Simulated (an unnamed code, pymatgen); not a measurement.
# What does BaTi3Ni look like in a diffractometer?

Space group I-4m2 (no. 119), a = 4.4699 Å, c = 11.5607 Å.

| site | atom | x | y | z |
| --- | --- | --- | --- | --- |
| 2a | Ba | 0 | 0 | 0 |
| 2d | Ni | 1/2 | 0 | 1/4 |
| 2c | Ti | 0 | 1/2 | 1/4 |
| 4e | Ti | 0 | 0 | 0.3456 |

The structure is made up (other elements in a known structure type) and was relaxed with DFT (PBE) in that symmetry; it need not be stable.

Predict the lines for Cu Kα (mean) X-rays, λ = 1.54184 Å, 0° to 65° (lines of intensity 1 or more), with isotropic B of 0.54 Å² (Ba), 0.58 Å² (Ni) and 0.77 Å² (Ti).

```tsv
2θ (°)	d (Å)	I	hkl
15.329	5.7803	1.2	002
21.312	4.1691	30.1	101
28.235	3.1607	15.9	110
30.631	2.9187	100.0	103
30.941	2.8902	14.6	004
32.281	2.7732	75.7	112
40.356	2.2349	50.9	200
42.378	2.1329	1.8	114
44.097	2.0537	10.0	105
46.081	1.9698	8.2	211
47.170	1.9268	1.5	006
51.501	1.7745	41.1	213
51.703	1.7680	12.8	204
55.886	1.6452	33.2	116
58.395	1.5803	15.1	220
61.302	1.5122	7.2	215
62.891	1.4777	1.7	301
63.777	1.4593	2.3	206
64.481	1.4451	3.1	008
```

The strongest lines are 103 at 30.63°, 112 at 32.28° and 200 at 40.36°. These are simulated lines (pymatgen; kinematic powder X-ray diffraction, neutral independent atoms without anomalous dispersion, Lorentz-polarisation factor of an unpolarised beam without monochromator).

Intensity goes as |F|² × multiplicity × Lorentz-polarisation factor, with F = Σ f exp(−B s²) × Σ exp 2πi(hx + ky + lz) over the elements, s = sin θ/λ (f in electrons):

| hkl | s (Å⁻¹) | Ba: f·T × phase sum | Ni: f·T × phase sum | Ti: f·T × phase sum | abs F | m | LP | I |
| --- | --- | --- | --- | --- | --- | --- | --- | --- |
| 103 | 0.171 | 45.73 × (2.00) | 22.81 × (0.00+2.00i) | 16.58 × (3.89-2.00i) | 156.5 | 8 | 25.9 | 100.0 |
| 211 | 0.254 | 39.71 × (2.00) | 19.50 × (0.00+2.00i) | 13.72 × (-2.26-2.00i) | 49.8 | 16 | 10.5 | 8.2 |
| 204 | 0.283 | 37.84 × (2.00) | 18.36 × (2.00) | 12.81 × (-0.96) | 100.2 | 8 | 8.1 | 12.8 |

For 103, |F| is 66 % of what all atoms in phase would give; for 211 it is 25 %.

Predict the lines for neutrons of λ = 1.594 Å, 5° to 70° (lines of intensity 0.1 or more), with isotropic B of 0.63 Å² (Ba), 0.83 Å² (Ni) and 0.87 Å² (Ti).

| 2θ (°) | d (Å) | I | hkl |
| --- | --- | --- | --- |
| 22.042 | 4.1691 | 100.0 | 101 |
| 29.211 | 3.1607 | 7.9 | 110 |
| 31.694 | 2.9187 | 34.6 | 103 |
| 32.015 | 2.8902 | 12.9 | 004 |
| 33.404 | 2.7732 | 34.1 | 112 |
| 41.784 | 2.2349 | 1.4 | 200 |
| 43.884 | 2.1329 | 1.1 | 114 |
| 45.671 | 2.0537 | 20.1 | 105 |
| 47.734 | 1.9698 | 44.2 | 211 |
| 48.868 | 1.9268 | 1.2 | 006 |
| 53.379 | 1.7745 | 25.3 | 213 |
| 53.589 | 1.7680 | 19.2 | 204 |
| 57.952 | 1.6452 | 2.0 | 116 |
| 60.573 | 1.5803 | 0.7 | 220 |
| 61.924 | 1.5492 | 15.8 | 107 |
| 63.613 | 1.5122 | 21.8 | 215 |
| 65.277 | 1.4777 | 12.5 | 301 |
| 66.206 | 1.4593 | 2.8 | 206 |
| 66.943 | 1.4451 | 1.4 | 008 |
| 68.645 | 1.4135 | 3.1 | 310 |
| 69.990 | 1.3897 | 7.8 | 303 |

The strongest lines are 101 at 22.04°, 211 at 47.73° and 103 at 31.69°. These are simulated lines (pymatgen; kinematic powder neutron diffraction, constant wavelength, bound coherent scattering lengths of natural elements, Lorentz factor 1/(sin² θ cos θ), nuclear scattering alone).

Intensity goes as |F|² × multiplicity × Lorentz factor, with F = Σ b exp(−B s²) × Σ exp 2πi(hx + ky + lz) over the elements, s = sin θ/λ (b in fm):

| hkl | s (Å⁻¹) | Ba: b·T × phase sum | Ni: b·T × phase sum | Ti: b·T × phase sum | abs F | m | L | I |
| --- | --- | --- | --- | --- | --- | --- | --- | --- |
| 101 | 0.120 | 5.02 × (2.00) | 10.18 × (0.00-2.00i) | -3.40 × (-2.26+2.00i) | 32.4 | 8 | 27.9 | 100.0 |
| 200 | 0.224 | 4.91 × (2.00) | 9.88 × (2.00) | -3.29 × (6.00) | 9.8 | 4 | 8.4 | 1.4 |
| 103 | 0.171 | 4.98 × (2.00) | 10.05 × (0.00+2.00i) | -3.35 × (3.89-2.00i) | 27.0 | 8 | 13.9 | 34.6 |

For 101, |F| is 64 % of what all atoms in phase would give; for 200 it is 20 %.

Scattering powers: Ba Z = 56, b = 5.07 fm, Ni Z = 28, b = 10.3 fm and Ti Z = 22, b = -3.438 fm. Ti scatters neutrons with a negative length.

What the underlying runs cost (BaTi3Ni), all on 4 threads of Arm Neoverse V2, shared host:

| program | run | level | atoms | k-mesh | cutoff | wall time |
| --- | --- | --- | --- | --- | --- | --- |
| pymatgen | X-ray powder pattern | – | – | – | – | 0.93 s |
| pymatgen | neutron powder pattern | – | – | – | – | 0.91 s |
| unnamed code | cell relaxation | PBE, spin-polarised | 5 | 8×8×8 | 420 eV | 2.6 min |

[Logs are printed without paths, hosts, clocks, repeated set-up lines and the standing remarks that a program may print on its own settings, such as how far it seeks lower states.]

[A formula made up here can match a known compound.]
